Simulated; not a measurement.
# Photoemission of amorphous Si3N4, part 4 of 6

Aim: make a small model of amorphous Si3N4 and see how disorder spreads its core levels and valence spectrum.

DFT, PBEsol, plane-wave PAW, default files, scalar-relativistic.

So far. Step 4 (Dynamics at 300 K): Beyond half the shortest lattice vector, 3.9 Å, g(r) counts periodic images.

### 5. Relaxing the atoms

The atoms that the input leaves free are moved downhill until their forces fall under the threshold; the cell stays fixed.

The quenched cell is relaxed to a local minimum.

Contents of input.yaml:

```yaml
crystal:
  lattice:
    - [7.8404173681, 0.0, 0.0]
    - [0.0, 7.8404173681, 0.0]
    - [0.0, 0.0, 7.8404173681]
  atoms:
    - { symbol: Si, position: [0.6550318364, 0.8805031422, 0.8380491418] }
    - { symbol: Si, position: [0.283456316, 0.3994366914, 0.9097033907] }
    - { symbol: Si, position: [0.2218832666, 0.7695055896, 0.7622092707] }
    - { symbol: Si, position: [0.5211284985, 0.1838226271, 0.1521278621] }
    - { symbol: Si, position: [0.2179610119, 0.4891217499, 0.5230560471] }
    - { symbol: Si, position: [0.4455299314, 0.6026446987, 0.1919031732] }
    - { symbol: Si, position: [0.1203712728, 0.5102630882, 0.1754372213] }
    - { symbol: Si, position: [0.7173458411, 0.7091501829, 0.4845284719] }
    - { symbol: Si, position: [0.5697322403, 0.0479691798, 0.474481826] }
    - { symbol: Si, position: [0.1605964594, 1.1569000069, 0.3894816482] }
    - { symbol: Si, position: [0.8658811116, 0.9245352171, 0.2042716849] }
    - { symbol: Si, position: [0.3967122787, 0.1992677127, 0.7203093598] }
    - { symbol: Si, position: [0.9320531886, 0.1171350156, 0.8846667671] }
    - { symbol: Si, position: [0.2508079348, -0.0845931525, 0.1774037661] }
    - { symbol: Si, position: [0.5791702307, 0.4271708111, 0.4694901562] }
    - { symbol: Si, position: [0.8902979188, 0.4286999351, 0.7469790632] }
    - { symbol: Si, position: [0.564260461, 0.6304931401, -0.0735922319] }
    - { symbol: Si, position: [0.7940745715, 0.3966340444, 0.1341156331] }
    - { symbol: "N", position: [0.6748320619, 0.8835528524, 0.6104106017] }
    - { symbol: "N", position: [-0.1770111697, 0.7225137976, 0.2745852788] }
    - { symbol: "N", position: [0.4532042965, -0.0153925167, 0.8458675076] }
    - { symbol: "N", position: [0.1074016292, 0.6492860509, 0.6179916473] }
    - { symbol: "N", position: [0.1885356862, 1.1177544712, 0.6297436982] }
    - { symbol: "N", position: [0.0660991135, 1.0175761662, 0.2405662407] }
    - { symbol: "N", position: [0.1188778232, 0.3715560539, 0.3663185673] }
    - { symbol: "N", position: [0.2393454704, 0.7012106038, 0.2117374135] }
    - { symbol: "N", position: [0.649757362, 0.3343194727, 0.2881562246] }
    - { symbol: "N", position: [0.8415324081, 0.9449927495, 0.9744235714] }
    - { symbol: "N", position: [0.3529933343, 0.6069436519, -0.1670767326] }
    - { symbol: "N", position: [0.7054607957, 0.4405578896, -0.081487707] }
    - { symbol: "N", position: [0.6374579803, 0.262452927, -0.0449417006] }
    - { symbol: "N", position: [0.5024135705, 0.645827022, 0.4073837292] }
    - { symbol: "N", position: [0.0552930064, 0.4313561857, -0.05106855] }
    - { symbol: "N", position: [-0.0883645765, 0.5753713286, 0.196300204] }
    - { symbol: "N", position: [0.3492867827, 0.406073158, 0.1171147254] }
    - { symbol: "N", position: [0.0681955941, 1.0222374173, 0.7228124103] }
    - { symbol: "N", position: [0.3733566007, 0.0801133973, 0.3325392197] }
    - { symbol: "N", position: [0.393370557, 0.3627623693, 0.5656513512] }
    - { symbol: "N", position: [-0.0237834303, 0.281253899, 0.0352635578] }
    - { symbol: "N", position: [0.6960546935, 0.032123118, 0.2878035235] }
    - { symbol: "N", position: [0.415265462, 0.0064343223, 0.0235486138] }
    - { symbol: "N", position: [0.7360080875, 0.5093312947, 0.594764609] }
kpoints:
  mp_grid: { grid: [2, 2, 2] }
scf:
  occupations: { method: fermi_dirac, width: 0.03 }
  n_extra_bands: 29
hamiltonian:
  xc: pbesol
  pseudopotentials: { kind: paw }
output:
  forces: true
relax:
  f_tol: 0.05
  max_steps: 60
```

Command:

```
dft run input.yaml --threads 8 --pin off --max-ram 40960MiB --backend cuda --events-out ev --progress --plain --runs-dir out
```

Numbers of over 12 decimals in the logs are rounded to 6 here.

The program printed:

```text
[...]
Crystal: 42 atoms, lattice volume = 481.967 Å³
Basis set: ecut = 420 eV, 9435 PW (Γ), exchange–correlation on 108×108×108 points (8 copies of the dense FFT grid, shifted against one another)
Bands: 125, of which v1, the nominal top of the filled ones, is band 96 counted from 1 (95 counted from 0)
Symmetry: 1 space group operations
[...]
k-points: 8
[...]
SCF iter   1: F=—  HF=-20281.862056 eV  |F-HF|=—  |Δ(HF+E_count)|=         —  Δρ=1.39e-2  dr2=1.14e0  ethr=1.77e-3  ⟨swp⟩=6.2  Hψ=4636  notcnv=0  defer=110
[...]
SCF iter   2: F=—  HF=-20281.597068 eV  |F-HF|=—  |Δ(HF+E_count)|=   2.65e-1  Δρ=5.31e-3  dr2=1.68e-1  ethr=5.95e-4  ⟨swp⟩=3.0  Hψ=1970  notcnv=0  defer=179
[...]
SCF iter   7: F=-20281.554296 eV  HF=-20281.554298 eV  |F-HF|=2.27e-6  |Δ(HF+E_count)|=   2.86e-5  Δρ=7.72e-5  dr2=3.90e-5  ethr=3.26e-8  ⟨swp⟩=3.0  Hψ=3522  notcnv=0
SCF 1 converged in 7 iterations: F = -20281.554296 eV  dr2 = 3.90e-5
[...]
relax step   1: F+E_penalty+E_count = -20281.55429594 eV  Δ(F+E_penalty+E_count) = +0.000e0 eV  max|allowed force component| = 2.730e0 eV/Å  Δτ_max = 0.0000 Å  (7 SCF iters, dr2 threshold 6.25e-5 eV, accepted)
[...]
SCF 2 converged in 7 iterations: F = -20283.672590 eV  dr2 = 1.66e-5
relax step   2: F+E_penalty+E_count = -20283.67259010 eV  Δ(F+E_penalty+E_count) = -2.118e0 eV  max|allowed force component| = 1.765e0 eV/Å  Δτ_max = 0.1927 Å  (7 SCF iters, dr2 threshold 1.00e-4 eV, accepted)
[...]
SCF 3 converged in 7 iterations: F = -20284.579929 eV  dr2 = 2.61e-5
[...]
relax step   3: F+E_penalty+E_count = -20284.57992882 eV  Δ(F+E_penalty+E_count) = -9.073e-1 eV  max|allowed force component| = 6.578e-1 eV/Å  Δτ_max = 0.1518 Å  (7 SCF iters, dr2 threshold 1.00e-4 eV, accepted)
[...]
relax step   4: F+E_penalty+E_count = -20284.96689888 eV  Δ(F+E_penalty+E_count) = -3.870e-1 eV  max|allowed force component| = 7.152e-1 eV/Å  Δτ_max = 0.2000 Å  (6 SCF iters, dr2 threshold 6.01e-5 eV, accepted)
[...]
relax step   7: F+E_penalty+E_count = -20286.53975800 eV  Δ(F+E_penalty+E_count) = -5.128e-1 eV  max|allowed force component| = 9.229e-1 eV/Å  Δτ_max = 0.1949 Å  (6 SCF iters, dr2 threshold 1.00e-4 eV, accepted)
[...]
relax step  10: F+E_penalty+E_count = -20287.57598401 eV  Δ(F+E_penalty+E_count) = +3.749e-2 eV  max|allowed force component| = 1.656e0 eV/Å  Δτ_max = 0.1949 Å  (6 SCF iters, dr2 threshold 1.00e-4 eV, rejected (line search))
[...]
relax step  13: F+E_penalty+E_count = -20287.61302942 eV  Δ(F+E_penalty+E_count) = +2.372e-1 eV  max|allowed force component| = 7.133e-1 eV/Å  Δτ_max = 0.1500 Å  (6 SCF iters, dr2 threshold 5.85e-5 eV, rejected (line search))
[...]
SCF 15 converged in 7 iterations: F = -20287.861399 eV  dr2 = 9.77e-7
[...]
relax step  16: F+E_penalty+E_count = -20287.88576333 eV  Δ(F+E_penalty+E_count) = -3.677e-3 eV  max|allowed force component| = 1.069e-1 eV/Å  Δτ_max = 0.0167 Å  (9 SCF iters, accepted)
[...]
SCF 18 converged in 8 iterations: F = -20287.886385 eV  dr2 = 3.94e-8
[...]
atom  23  N     -0.00457803    -0.00368099     0.00912249
  atom  24  N     -0.00074981     0.00353418     0.00061591
  atom  25  N      0.00298372     0.00354880     0.00368819
  atom  26  N      0.00619319     0.00124358     0.00184905
  atom  27  N      0.00234541     0.00833825    -0.00119343
  atom  28  N      0.00550194     0.00465428    -0.00166346
  atom  29  N     -0.00519739    -0.00229369    -0.00377716
  atom  30  N     -0.00313397     0.00076028    -0.00135000
  atom  31  N      0.00540067     0.01074613    -0.00008214
  atom  32  N      0.00163843    -0.00527663    -0.00879358
  atom  33  N     -0.00373195    -0.00010211    -0.00701443
  atom  34  N      0.00059988     0.00003949    -0.00046707
  atom  35  N     -0.00117233     0.00320606    -0.00570986
  atom  36  N     -0.00579968     0.00418360     0.00652202
  atom  37  N      0.00172987    -0.00354815    -0.00046267
  atom  38  N      0.00559099     0.00195929    -0.00077254
  atom  39  N      0.00310025    -0.00193609     0.00378950
  atom  40  N     -0.00448473    -0.00079701     0.00501670
  atom  41  N     -0.00159263    -0.00132292    -0.00073253
  atom  42  N      0.00373032    -0.00466251     0.01025850
  max |Σ_I F_I| component: 1.10e-4 eV/Å
--- Relaxed structure (18 steps of the walk, 14 accepted, 0 SCFs on fresh bases) ---
  F+E_penalty+E_count = -20287.88638502 eV   max|allowed force component| = 1.708e-2 eV/Å
  atoms:
    - { symbol: Si, position: [0.648262, 0.873872, 0.823437] }
    - { symbol: Si, position: [0.227301, 0.431710, 0.916191] }
    - { symbol: Si, position: [0.252226, 0.822477, 0.749357] }
    - { symbol: Si, position: [0.534435, 0.152870, 0.138674] }
    - { symbol: Si, position: [0.313991, 0.535116, 0.540811] }
    - { symbol: Si, position: [0.428694, 0.583703, 0.191065] }
    - { symbol: Si, position: [0.123084, 0.531698, 0.252347] }
    - { symbol: Si, position: [0.705444, 0.683082, 0.467561] }
    - { symbol: Si, position: [0.599371, 0.050822, 0.458103] }
    - { symbol: Si, position: [0.187974, 1.174416, 0.424179] }
    - { symbol: Si, position: [0.866326, 0.928455, 0.191020] }
    - { symbol: Si, position: [0.378048, 0.217370, 0.774632] }
    - { symbol: Si, position: [0.935736, 0.108914, 0.853854] }
    - { symbol: Si, position: [0.261742, -0.065067, 0.206535] }
    - { symbol: Si, position: [0.607497, 0.363560, 0.468703] }
    - { symbol: Si, position: [0.839514, 0.379308, 0.741004] }
    - { symbol: Si, position: [0.540265, 0.617660, -0.073211] }
    - { symbol: Si, position: [0.793536, 0.405510, 0.108824] }
    - { symbol: N, position: [0.664447, 0.871236, 0.592693] }
    - { symbol: N, position: [-0.166256, 0.719441, 0.280922] }
    - { symbol: N, position: [0.427798, -0.028009, 0.850329] }
    - { symbol: N, position: [0.214737, 0.724186, 0.566843] }
    - { symbol: N, position: [0.209376, 1.116107, 0.642992] }
    - { symbol: N, position: [0.065852, 1.029643, 0.265417] }
    - { symbol: N, position: [0.159033, 0.403621, 0.433284] }
    - { symbol: N, position: [0.246787, 0.719071, 0.215748] }
    - { symbol: N, position: [0.631715, 0.337286, 0.238962] }
    - { symbol: N, position: [0.825946, 0.941418, 0.954874] }
    - { symbol: N, position: [0.326506, 0.629118, -0.141586] }
    - { symbol: N, position: [0.663349, 0.413476, -0.092151] }
    - { symbol: N, position: [0.567728, 0.249881, -0.073450] }
    - { symbol: N, position: [0.506177, 0.586054, 0.403787] }
    - { symbol: N, position: [0.00410804, 0.435537, -0.115054] }
    - { symbol: N, position: [-0.091902, 0.569193, 0.203655] }
    - { symbol: N, position: [0.276327, 0.418077, 0.131217] }
    - { symbol: N, position: [0.106792, 1.007978, 0.753542] }
    - { symbol: N, position: [0.384412, 0.083820, 0.338786] }
    - { symbol: N, position: [0.441074, 0.364624, 0.616272] }
    - { symbol: N, position: [-0.042371, 0.287631, 0.00540139] }
    - { symbol: N, position: [0.682371, 0.015212, 0.258146] }
    - { symbol: N, position: [0.399445, -0.00214689, 0.036451] }
    - { symbol: N, position: [0.774982, 0.490939, 0.562863] }
```

Elapsed: 8.2 s, on 1 × NVIDIA GB200 with 8 threads of Arm Neoverse V2, shared host; peak memory 1.2 GiB; 26 s of CPU time.

Step by step:

```csv
step,energy less that of the first step (eV),largest force component (eV/Å)
1,0.0000,2.7303
3,-3.0256,0.6578
5,-3.9195,0.8756
7,-4.9855,0.9229
9,-6.0592,0.6193
11,-6.2749,0.3627
13,-6.0587,0.7133
15,-6.3071,0.2200
17,-6.3274,0.1149
18,-6.3321,0.0171
```

Relaxation steps 13, 15, 17 were tried and not accepted.

The atoms that moved most (Å):

| atom | dx | dy | dz | length |
| --- | --- | --- | --- | --- |
| N22 | 0.842 | 0.587 | -0.401 | 1.102 |
| Si5 | 0.753 | 0.361 | 0.139 | 0.846 |
| N25 | 0.315 | 0.251 | 0.525 | 0.662 |
| N33 | -0.401 | 0.033 | -0.502 | 0.643 |
| Si7 | 0.021 | 0.168 | 0.603 | 0.626 |
| N31 | -0.547 | -0.099 | -0.224 | 0.599 |
| N35 | -0.572 | 0.094 | 0.111 | 0.590 |
| Si16 | -0.398 | -0.387 | -0.047 | 0.557 |

Numbers from this step:

- free energy: -20287.8864 eV
- Fermi energy: 8.728 eV
- gap by band count: 1.781 eV

The relaxation ends 151 meV an atom lower, with a largest force component of 0.017 eV/Å.

[end of part 4 of 6]

[Logs are printed without paths, hosts, clocks, repeated set-up lines and the standing remarks that a program may print on its own settings, such as how far it seeks lower states.]

[Hosts, paths, dates, database ids (printed as entryN), source tags and the programs' standing remarks are cut or masked in the printed files.]

[Maps of the electrostatic potential energy from the program leave out the sawtooth potential of an applied field or a dipole correction, so their vacuum need not be flat; work functions include it.]
